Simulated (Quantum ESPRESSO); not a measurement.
# In3GaP4 (ordered alloy, x = 0.25, cubic ordering, run in its primitive cell, cell built by hand): band edges, effective masses and transport, part 3 of 7

Aim: where do the bands of In3GaP4 (ordered alloy, x = 0.25, cubic ordering, run in its primitive cell, cell built by hand) have their extrema, how heavy are electrons and holes, and what Seebeck coefficient follows?

Quantum ESPRESSO 7.5; DFT PBEsol, scalar-relativistic, plane waves, GBRV ultrasoft pseudopotentials.

So far, gap on the ground-state mesh (eV): step 2 (a first look on a coarse mesh) 0.708; step 3 (relaxing cell and atoms, occupations fixed, SCF threshold …) 0.794. The relaxed cell has a = 5.752 Å (conventional setting).

The structure was built from a prototype and need not be the compound's stable phase.

### 4. Ground state

The self-consistent density of the unstrained cell, on which its band runs build.

scf.in reads:

```
&control
   calculation = 'scf'
   prefix = 'x'
   outdir = './tmp'
   pseudo_dir = './pseudo'
   tprnfor = .true.
   tstress = .true.
/
&system
   ibrav = 0
   nat = 8
   ntyp = 3
   ecutwfc = 45.0
   ecutrho = 270.0
   occupations = 'fixed'
   nbnd = 41
/
&electrons
   conv_thr = 1.0d-12
   mixing_beta = 0.7
   electron_maxstep = 100
/
ATOMIC_SPECIES
 Ga     69.7230  Ga.upf
 In    114.8180  In.upf
 P      30.9738  P.upf
CELL_PARAMETERS angstrom
     5.752143193    0.000000000    0.000000000
     0.000000000    5.752143193    0.000000000
     0.000000000    0.000000000    5.752143193
ATOMIC_POSITIONS crystal
 Ga     0.000000000   0.000000000   0.000000000
 In     0.000000000   0.500000000   0.500000000
 In     0.500000000   0.000000000   0.500000000
 In     0.500000000   0.500000000   0.000000000
 P      0.239053456   0.239053456   0.239053456
 P      0.239053456   0.760946544   0.760946544
 P      0.760946544   0.239053456   0.760946544
 P      0.760946544   0.760946544   0.239053456
K_POINTS automatic
 4 4 4 0 0 0
```

Launch:

```bash
$ OMP_NUM_THREADS=1 mpirun -n 4 pw.x -nk 4 -in scf.in > scf.out
```

The log of the run:

```text
[banner, memory and clock lines left out]
Program PWSCF v.7.5

     Message from routine setup:
     using ibrav=0 with symmetry is DISCOURAGED, use correct ibrav instead

     G-vector sticks info

     bravais-lattice index     =            0
     lattice parameter (alat)  =      10.8700  a.u.
     unit-cell volume          =    1284.3567 (a.u.)^3
     number of atoms/cell      =            8
     number of atomic types    =            3
     number of electrons       =        78.00
     number of Kohn-Sham states=           41
     kinetic-energy cutoff     =      45.0000  Ry
     charge density cutoff     =     270.0000  Ry
     scf convergence threshold =      1.0E-12
     mixing beta               =       0.7000
     number of iterations used =            8  plain     mixing
     Exchange-correlation= SLA  PW   PSX  PSC
                           (   1   4  10   8   0   0   0)

     celldm(1)=  10.869975  celldm(2)=   0.000000  celldm(3)=   0.000000
     celldm(4)=   0.000000  celldm(5)=   0.000000  celldm(6)=   0.000000

     crystal axes: (cart. coord. in units of alat)
               a(1) = (   1.000000   0.000000   0.000000 )
               a(2) = (   0.000000   1.000000   0.000000 )
               a(3) = (   0.000000   0.000000   1.000000 )

     reciprocal axes: (cart. coord. in units 2 pi/alat)
               b(1) = (  1.000000  0.000000  0.000000 )
               b(2) = (  0.000000  1.000000  0.000000 )
               b(3) = (  0.000000  0.000000  1.000000 )

     PseudoPot. # 1 for Ga read from file:
     ./pseudo/Ga.upf
     Pseudo is Ultrasoft + core correction, Zval = 19.0
     Using radial grid of  871 points,  6 beta functions with:
                l(1) =   0
                l(2) =   0
                l(3) =   1
                l(4) =   1
                l(5) =   2
                l(6) =   2
     Q(r) pseudized with  8 coefficients,  rinner =    1.250   1.250   1.250
                                                       1.250   1.250

     PseudoPot. # 2 for In read from file:
     ./pseudo/In.upf
     Pseudo is Ultrasoft + core correction, Zval = 13.0
     Using radial grid of  889 points,  6 beta functions with:
                l(1) =   0
                l(2) =   0
                l(3) =   1
                l(4) =   1
                l(5) =   2
                l(6) =   2
     Q(r) pseudized with  6 coefficients,  rinner =    1.400   1.400   1.400
                                                       1.400   1.400

     PseudoPot. # 3 for P  read from file:
     ./pseudo/P.upf
     Pseudo is Ultrasoft + core correction, Zval =  5.0
     Using radial grid of  903 points,  6 beta functions with:
                l(1) =   0
                l(2) =   0
                l(3) =   1
                l(4) =   1
                l(5) =   2
                l(6) =   2
     Q(r) pseudized with  8 coefficients,  rinner =    1.300   1.300   1.300
                                                       1.300   1.300

     atomic species   valence    mass     pseudopotential
     Ga               19.00    69.72300     Ga( 1.00)
     In               13.00   114.81800     In( 1.00)
     P                 5.00    30.97380     P ( 1.00)

     24 Sym. Ops. (no inversion) found

   Cartesian axes

     site n.     atom                  positions (alat units)
         1        Ga     tau(   1) = (   0.0000000   0.0000000   0.0000000  )
         2        In     tau(   2) = (   0.0000000   0.5000000   0.5000000  )
         3        In     tau(   3) = (   0.5000000   0.0000000   0.5000000  )
         4        In     tau(   4) = (   0.5000000   0.5000000   0.0000000  )
         5        P      tau(   5) = (   0.2390535   0.2390535   0.2390535  )
         6        P      tau(   6) = (   0.2390535   0.7609465   0.7609465  )
         7        P      tau(   7) = (   0.7609465   0.2390535   0.7609465  )
         8        P      tau(   8) = (   0.7609465   0.7609465   0.2390535  )

     number of k points=    10
                       cart. coord. in units 2pi/alat
        k(    1) = (   0.0000000   0.0000000   0.0000000), wk =   0.0312500
        k(    2) = (   0.0000000   0.0000000   0.2500000), wk =   0.1875000
        k(    3) = (   0.0000000   0.0000000  -0.5000000), wk =   0.0937500
        k(    4) = (   0.0000000   0.2500000   0.2500000), wk =   0.3750000
        k(    5) = (   0.0000000   0.2500000  -0.5000000), wk =   0.3750000
        k(    6) = (   0.0000000  -0.5000000  -0.5000000), wk =   0.0937500
        k(    7) = (   0.2500000   0.2500000   0.2500000), wk =   0.2500000
        k(    8) = (   0.2500000   0.2500000  -0.5000000), wk =   0.3750000
        k(    9) = (   0.2500000  -0.5000000  -0.5000000), wk =   0.1875000
        k(   10) = (  -0.5000000  -0.5000000  -0.5000000), wk =   0.0312500

     Dense  grid:    96177 G-vectors     FFT dimensions: (  60,  60,  60)

     Smooth grid:    52299 G-vectors     FFT dimensions: (  48,  48,  48)

     Initial potential from superposition of free atoms

     starting charge      72.4994, renormalised to      78.0000
     Starting wfcs are   55 randomized atomic wfcs

     per-process dynamical memory:    80.6 Mb

     Self-consistent Calculation

     iteration #  1     ecut=    45.00 Ry     beta= 0.70
     Davidson diagonalization with overlap
     ethr =  1.00E-02,  avg # of iterations =  4.0

     total energy              =    -772.05405772 Ry
     estimated scf accuracy    <     133.85058570 Ry

     iteration #  2     ecut=    45.00 Ry     beta= 0.70
     Davidson diagonalization with overlap
     ethr =  1.00E-02,  avg # of iterations = 11.3

     total energy              =    -791.95567302 Ry
     estimated scf accuracy    <     723.89072991 Ry

     iteration #  3     ecut=    45.00 Ry     beta= 0.70
     Davidson diagonalization with overlap
     ethr =  1.00E-02,  avg # of iterations =  8.8

     total energy              =    -871.04324771 Ry
     estimated scf accuracy    <      78.25297732 Ry

     iteration #  4     ecut=    45.00 Ry     beta= 0.70
     Davidson diagonalization with overlap
     ethr =  1.00E-02,  avg # of iterations =  3.9

     total energy              =    -878.01306284 Ry
     estimated scf accuracy    <       6.99146389 Ry

     iteration #  5     ecut=    45.00 Ry     beta= 0.70
     Davidson diagonalization with overlap
     ethr =  8.96E-03,  avg # of iterations =  1.0

     total energy              =    -876.71053874 Ry
     estimated scf accuracy    <       3.91217933 Ry

     iteration #  6     ecut=    45.00 Ry     beta= 0.70
     Davidson diagonalization with overlap
     ethr =  5.02E-03,  avg # of iterations =  2.0

[...]
estimated scf accuracy    <       0.00016640 Ry

     iteration # 12     ecut=    45.00 Ry     beta= 0.70
     Davidson diagonalization with overlap
     ethr =  2.13E-07,  avg # of iterations =  7.3

     total energy              =    -876.60981341 Ry
     estimated scf accuracy    <       0.00008582 Ry

     iteration # 13     ecut=    45.00 Ry     beta= 0.70
     Davidson diagonalization with overlap
     ethr =  1.10E-07,  avg # of iterations =  2.4

     total energy              =    -876.60983166 Ry
     estimated scf accuracy    <       0.00004975 Ry

     iteration # 14     ecut=    45.00 Ry     beta= 0.70
     Davidson diagonalization with overlap
     ethr =  6.38E-08,  avg # of iterations =  2.0

     total energy              =    -876.60985081 Ry
     estimated scf accuracy    <       0.00006334 Ry

     iteration # 15     ecut=    45.00 Ry     beta= 0.70
     Davidson diagonalization with overlap
     ethr =  6.38E-08,  avg # of iterations =  1.4

     total energy              =    -876.60980345 Ry
     estimated scf accuracy    <       0.00010633 Ry

     iteration # 16     ecut=    45.00 Ry     beta= 0.70
     Davidson diagonalization with overlap
     ethr =  6.38E-08,  avg # of iterations =  2.1

     total energy              =    -876.60981511 Ry
     estimated scf accuracy    <       0.00000631 Ry

     iteration # 17     ecut=    45.00 Ry     beta= 0.70
     Davidson diagonalization with overlap
     ethr =  8.09E-09,  avg # of iterations =  5.5

     total energy              =    -876.60981638 Ry
     estimated scf accuracy    <       0.00002109 Ry

     iteration # 18     ecut=    45.00 Ry     beta= 0.70
     Davidson diagonalization with overlap
     ethr =  8.09E-09,  avg # of iterations =  2.5

     total energy              =    -876.60981815 Ry
     estimated scf accuracy    <       0.00000122 Ry

     iteration # 19     ecut=    45.00 Ry     beta= 0.70
     Davidson diagonalization with overlap
     ethr =  1.56E-09,  avg # of iterations =  3.6

     total energy              =    -876.60981856 Ry
     estimated scf accuracy    <       0.00000004 Ry

     iteration # 20     ecut=    45.00 Ry     beta= 0.70
     Davidson diagonalization with overlap
     ethr =  4.96E-11,  avg # of iterations =  5.7

     total energy              =    -876.60981857 Ry
     estimated scf accuracy    <       0.00000003 Ry

     iteration # 21     ecut=    45.00 Ry     beta= 0.70
     Davidson diagonalization with overlap
     ethr =  4.19E-11,  avg # of iterations =  2.0

     total energy              =    -876.60981858 Ry
     estimated scf accuracy    <          3.4E-09 Ry

     iteration # 22     ecut=    45.00 Ry     beta= 0.70
     Davidson diagonalization with overlap
     ethr =  4.37E-12,  avg # of iterations =  5.5

     total energy              =    -876.60981858 Ry
     estimated scf accuracy    <          7.8E-09 Ry

     iteration # 23     ecut=    45.00 Ry     beta= 0.70
     Davidson diagonalization with overlap
     ethr =  4.37E-12,  avg # of iterations =  2.7

     total energy              =    -876.60981858 Ry
     estimated scf accuracy    <          2.0E-10 Ry

     iteration # 24     ecut=    45.00 Ry     beta= 0.70
     Davidson diagonalization with overlap
     ethr =  2.53E-13,  avg # of iterations =  4.9

     total energy              =    -876.60981858 Ry
     estimated scf accuracy    <          5.0E-12 Ry

     iteration # 25     ecut=    45.00 Ry     beta= 0.70
     Davidson diagonalization with overlap
     ethr =  1.00E-13,  avg # of iterations =  1.4

     End of self-consistent calculation

          k = 0.0000 0.0000 0.0000 (  6619 PWs)   bands (ev):

   -86.8109 -86.8109 -86.8109  -7.4568  -7.4568  -7.4568  -7.3487  -7.3487
    -7.1640  -7.1640  -7.1640  -6.9976  -6.9976  -6.9976  -6.9591  -6.9261
    -6.9261  -6.9261  -6.9044  -6.9044  -6.8780  -6.8780  -6.8290  -4.6979
    -2.1119  -2.1119  -2.1119   0.5457   1.3047   1.3047   4.5520   4.5520
     4.5520   4.7804   4.7804   4.7804   7.1119   7.1119   7.1119   7.9061
     8.7577

          k = 0.0000 0.0000 0.2500 (  6559 PWs)   bands (ev):

   -86.8108 -86.8107 -86.8107  -7.4530  -7.4526  -7.4526  -7.3482  -7.3477
    -7.1607  -7.1537  -7.1537  -7.0158  -6.9979  -6.9979  -6.9475  -6.9471
    -6.9471  -6.9275  -6.9032  -6.8930  -6.8865  -6.8779  -6.8375  -4.4518
    -2.7530  -2.0681  -2.0681   0.7799   1.4045   2.0220   4.2237   4.2735
     4.2735   4.3357   4.9401   4.9401   5.5688   6.5964   6.5964   8.8547
     9.3068

          k = 0.0000 0.0000-0.5000 (  6528 PWs)   bands (ev):

   -86.8107 -86.8107 -86.8105  -7.4492  -7.4483  -7.4483  -7.3476  -7.3468
    -7.1566  -7.1416  -7.1416  -7.0343  -6.9867  -6.9867  -6.9812  -6.9812
    -6.9303  -6.9286  -6.9037  -6.8999  -6.8792  -6.8753  -6.8518  -3.8651
    -3.6252  -2.0230  -2.0230   0.8957   1.5229   3.5245   3.6990   3.9438
     3.9858   3.9858   4.1045   5.4812   5.4812   5.8104   5.8104   9.3648
     9.4073

          k = 0.0000 0.2500 0.2500 (  6568 PWs)   bands (ev):

   -86.8108 -86.8108 -86.8107  -7.4507  -7.4503  -7.4492  -7.3479  -7.3471
[...]
9.5838

          k = 0.0000 0.2500-0.5000 (  6558 PWs)   bands (ev):

[...]
10.3073

          k = 0.0000-0.5000-0.5000 (  6536 PWs)   bands (ev):

[...]
9.7914

          k = 0.2500 0.2500 0.2500 (  6535 PWs)   bands (ev):

[...]
9.5394

          k = 0.2500 0.2500-0.5000 (  6546 PWs)   bands (ev):

[...]
9.6884

          k = 0.2500-0.5000-0.5000 (  6536 PWs)   bands (ev):

[...]
-6.9806  -6.8992  -6.8989  -6.8989  -6.8630  -6.8610  -6.8610  -3.1067
    -2.8831  -2.8831  -2.8163   1.2415   1.6023   1.6023   1.6310   4.8457
     5.0437   5.0437   5.3576   5.9328   5.9328   6.0975   6.3657   9.0893
     9.4317

          k =-0.5000-0.5000-0.5000 (  6488 PWs)   bands (ev):

   -86.8105 -86.8105 -86.8105  -7.4477  -7.4477  -7.4477  -7.3479  -7.3479
    -7.1958  -7.1041  -7.1041  -7.1041  -7.0005  -7.0005  -7.0005  -6.9798
    -6.9798  -6.8968  -6.8968  -6.8968  -6.8549  -6.8549  -6.8549  -2.9592
    -2.8094  -2.8094  -2.8094   0.8995   1.1637   1.1637   1.1637   5.8307
     5.8307   5.8307   6.2102   6.2102   6.2102   6.3299   6.3299   8.1548
     8.6598

     highest occupied, lowest unoccupied level (ev):     7.1119    7.9061

!    total energy              =    -876.60981858 Ry
     estimated scf accuracy    <          6.3E-13 Ry

     The total energy is the sum of the following terms:
     one-electron contribution =    -588.61456534 Ry
     hartree contribution      =     338.98070826 Ry
     xc contribution           =    -183.77263174 Ry
     ewald contribution        =    -443.20332975 Ry

     convergence has been achieved in  25 iterations

     Forces acting on atoms (cartesian axes, Ry/au):

     atom    1 type  1   force =     0.00000000    0.00000000    0.00000000
     atom    2 type  2   force =     0.00000000    0.00000000    0.00000000
     atom    3 type  2   force =     0.00000000    0.00000000    0.00000000
     atom    4 type  2   force =     0.00000000    0.00000000    0.00000000
     atom    5 type  3   force =    -0.00000342   -0.00000342   -0.00000342
     atom    6 type  3   force =    -0.00000342    0.00000342    0.00000342
     atom    7 type  3   force =     0.00000342   -0.00000342    0.00000342
     atom    8 type  3   force =     0.00000342    0.00000342   -0.00000342

     Total force =     0.000012     Total SCF correction =     0.000001
     SCF correction compared to forces is large: reduce conv_thr to get better values

     Computing stress (Cartesian axis) and pressure

          total   stress  (Ry/bohr**3)                   (kbar)     P=       -0.15
  -0.00000099   0.00000000   0.00000000           -0.15        0.00        0.00
   0.00000000  -0.00000099   0.00000000            0.00       -0.15        0.00
   0.00000000   0.00000000  -0.00000099            0.00        0.00       -0.15

     XML data file, charge density, pseudopotentials, collected wavefunctions
```

It took 60 s on 4 MPI ranks of Arm Neoverse V2, shared host; peak memory 0.19 GiB.

Numbers from this step:

- pressure: -0.015 GPa

At this level the gap is 0.79 eV on the k-mesh of the self-consistent run, which can miss the band edges.

(Part 3 of 7 ends here.)

[Launcher and loader lines and one remark on files are left out of these logs.]

[Logs are printed without paths, hosts, clocks, repeated set-up lines and the standing remarks that a program may print on its own settings, such as how far it seeks lower states.]

[Hosts, paths, dates, database ids (printed as entryN), source tags and the programs' standing remarks are cut or masked in the printed files.]
